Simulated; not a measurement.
# Ag/AlN/Au: predicting the conductance of a thicker barrier

How it was computed: unnamed code, plane waves with PAW datasets, PBE. Interfaces are relaxed in a short slab (with D3(BJ) where the barrier is layered), set between ideal electrode layers that go on as semi-infinite leads, and the zero-bias conductance G at 300 K comes from T(E) on a typed mesh. The error is the largest of the program's estimates from energy step, mesh, the leads' potential steps and neutrality; its separate bound for narrow resonances between the energies solved isn't counted and can be far larger. The lower electrode is Ag (fcc 001), the upper Au (fcc 001) and the barrier AlN (rock salt 001), on a net of side 2.906 Å; d is the distance between the electrodes' last planes.

What is known so far:

```
planes in the barrier  d (Å)  G (S/m²)  error (%)  lead step (meV)
                    2   7.51   5.28e13          5               15
                    3   9.54   1.33e13          9               15
                    4  11.56   2.38e12          9               15
                    5  13.59   5.77e11         10               15
```

Task: A further run has 6 planes, d = 15.61 Å. Fit G ∝ exp(−βd) to the rows shown and predict its conductance.

Working: Take y = ln G: 31.60, 30.22, 28.50 and 27.08. The means are d = 10.55 Å and y = 29.35; Σ(Δd Δy) = −15.47 and Σ(Δd)² = 20.52, so the slope is −0.754 Å⁻¹ (β = 0.754 Å⁻¹). At d = 15.61 Å, y = 29.35 − 0.754 × 5.06 = 25.53, or G = 1.23e11 S/m².

What the calculation gave: The run gave 1.17e11 S/m², with an error estimate of 15 % and a lead step of 15 meV. The prediction is 1.05 times that, a miss under 10 %.

Caveats: The interfaces are ideal, one cell wide, strained to a common net and relaxed from one registry with their symmetry kept. PBE's gaps are too small, so true decay constants are likely larger where the Fermi level lies deep in a gap. No spin-orbit coupling, phonons, disorder or image charges enter. The rows shown are chosen by tests on error estimates (under 100 to 120 %), lead steps (under 150 meV, though the program warns over 25), intact interfaces and, for fits, a steady trend in the rows shown; the data set holds 414 series of this kind, and not all pass.

Wall times in the study that this comes from, which may hold more runs than are used here (PBE, cutoff 420 eV), all on 4 threads of Arm Neoverse V1, shared host:

| run | formula | atoms | k-mesh | wall time |
| --- | --- | --- | --- | --- |
| cell relaxation | Ag | 2 | 12×12×8 | 3.7 s |
| cell relaxation | Au | 2 | 12×12×7 | 3.4 s |
| relaxation of atoms | AlAgAuN | 16 | 8×8×1 | 2 min |
| SCF and transmission | AlAg4Au4N | 20 | 10×10×1 | 4.3 min |
| SCF and transmission | Al3Ag8Au8N3 | 22 | 10×10×1 | 4.6 min |
| SCF and transmission | AlAg2Au2N | 24 | 10×10×1 | 4.8 min |
| SCF and transmission | Al5Ag8Au8N5 | 26 | 10×10×1 | 5.3 min |
| SCF and transmission | Al3Ag4Au4N3 | 28 | 10×10×1 | 5.7 min |

[Logs are printed without paths, hosts, clocks, repeated set-up lines and the standing remarks that a program may print on its own settings, such as how far it seeks lower states.]
